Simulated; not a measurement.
# Simulated STM of Ag(110)-(1x2)-C, longbridge site

Aim: Tersoff-Hamann images and vacuum spectra of Ag(110)-(1x2)-C, longbridge site.

Method: plane-wave DFT, PBE, built-in PAW, in the first sound run; inputs show where later runs differ.

## 1. Starting point

The cell holds 11 atoms: 10 Ag and 1 C. Cell: a = 8.180 Å, b = 2.892 Å, c = 23.731 Å, α = 90.0°, β = 90.0°, γ = 90.0°. Vacuum lies along c.

## 2. Relaxing the slab

The structure is relaxed first, because levels and dipoles at a surface follow the positions of the outer atoms.

Input file input.yaml:

```yaml
crystal:
  lattice:
    - [8.18, 0.0, 0.0]
    - [0.0, 2.8920667351, 0.0]
    - [0.0, 0.0, 23.7314660411]
  atoms:
    - { symbol: Ag, position: [0.0, 0.0, 0.3581742479] }
    - { symbol: Ag, position: [0.5, 0.0, 0.3581742479] }
    - { symbol: Ag, position: [0.25, 0.5, 0.4191074142] }
    - { symbol: Ag, position: [0.75, 0.5, 0.4191074142] }
    - { symbol: Ag, position: [0.0, 0.0, 0.4800405805] }
    - { symbol: Ag, position: [0.5, 0.0, 0.4800405805] }
    - { symbol: Ag, position: [0.25, 0.5, 0.5409737469] }
    - { symbol: Ag, position: [0.75, 0.5, 0.5409737469] }
    - { symbol: Ag, position: [0.0, 0.0, 0.6019069132] }
    - { symbol: Ag, position: [0.5, 0.0, 0.6019069132] }
    - { symbol: C, position: [0.25, 0.0, 0.6418257521] }
kpoints:
  mp_grid: { grid: [4, 10, 1] }
hamiltonian:
  xc: pbe
scf:
  occupations: { method: fermi_dirac, width: 0.1 }
  convergence: { dr2_threshold: 1.0e-08 }
efield:
  axis: 3
  dipole_correction: true
  ramp_position: 0.97
  ramp_width: 0.06
relax:
  f_tol: 0.015
  max_steps: 90
  constraints: [{ sites: [0, 1, 2, 3] }]
output:
  write_potential: true
  write_density: true
  volumetric_format: npy
```

Started as:

```
> dft run input.yaml --threads 4 --pin off --max-ram 6144MiB --backend cpu --events-out ev --progress --plain --runs-dir out
```

The runs that follow: band densities for the images; another functional: hamiltonian.xc = "lda"; another functional: hamiltonian.xc = "rpbe"; varying the input; A changed input. Settings of the main run: cutoff 420 eV, 8×20×1 k-mesh, Fermi-Dirac occupations, smearing width 0.05 eV, surface Ag(110)-(1x2)-C, longbridge site, biases (-0.1, -0.5, -1, 0.1, 0.5, 1) V, heights (3.5) Å, PAW set soft 2.

Q: Predict the filled states, sample bias -1 V, setpoint the mean density at 3.5 Å; and empty states, sample bias +0.1 V, setpoint the mean density at 3.5 Å.

The bright spots lie over Ag or, by bias and height, over C or, by bias and height, over a point to the side of Ag in the filled states and over Ag in the empty states, with corrugations from 0.28 to 0.52 Å. Between 3 and 5 Å the density falls as exp(−2κz) with κ from 1.17 to 1.29 Å⁻¹, so the current drops by a factor of 10 to 13 per ångström. Windows of 0.1 eV or less hold few states of the mesh, so their images are sensitive to sampling.

| Quantity | Value |
| --- | --- |
| work function | 4.88 eV |
| filled states, sample bias -0.1 V, setpoint the mean density at 3.5 Å | corrugation 0.38 Å, highest over Ag |
| filled states, sample bias -0.5 V, setpoint the mean density at 3.5 Å | corrugation 0.32 Å, highest over C |
| filled states, sample bias -1 V, setpoint the mean density at 3.5 Å | corrugation 0.28 Å, highest 0.8 Å off the nearest upper atom (Ag) |
| empty states, sample bias +0.1 V, setpoint the mean density at 3.5 Å | corrugation 0.52 Å, highest over Ag |
| empty states, sample bias +0.5 V, setpoint the mean density at 3.5 Å | corrugation 0.46 Å, highest over Ag |
| empty states, sample bias +1 V, setpoint the mean density at 3.5 Å | corrugation 0.35 Å, highest over Ag |

The Tersoff-Hamann model takes an s-wave tip and leaves out forces between tip and sample. The in-plane cell was held at the value typed in, not relaxed. Spin-orbit coupling is left out, which matters for the bands of elements this heavy.

Measured cost of this study's runs, whether or not they are used above (Ag10C, 11 atoms, cutoff 420 eV), all on 4 threads of Intel Xeon Platinum 8375C at 2.90GHz (Ice Lake), shared host:

| run | level | k-mesh | wall time |
| --- | --- | --- | --- |
| relaxation of atoms | PBE | 4×10×1 | 2.1 min |
| SCF and DOS | PBE | 8×20×1 | 98 s |
| SCF | LDA | 8×20×1 | 96 s |
| SCF | RPBE | 8×20×1 | 93 s |
| SCF (altered settings) | PBE | 2×5×1 | 11 s |
| SCF (altered settings) | PBE | 6×16×1 | 59 s |

[Logs are printed without paths, hosts, clocks, repeated set-up lines and the standing remarks that a program may print on its own settings, such as how far it seeks lower states.]

[Hosts, paths, dates, database ids (printed as entryN), source tags and the programs' standing remarks are cut or masked in the printed files.]
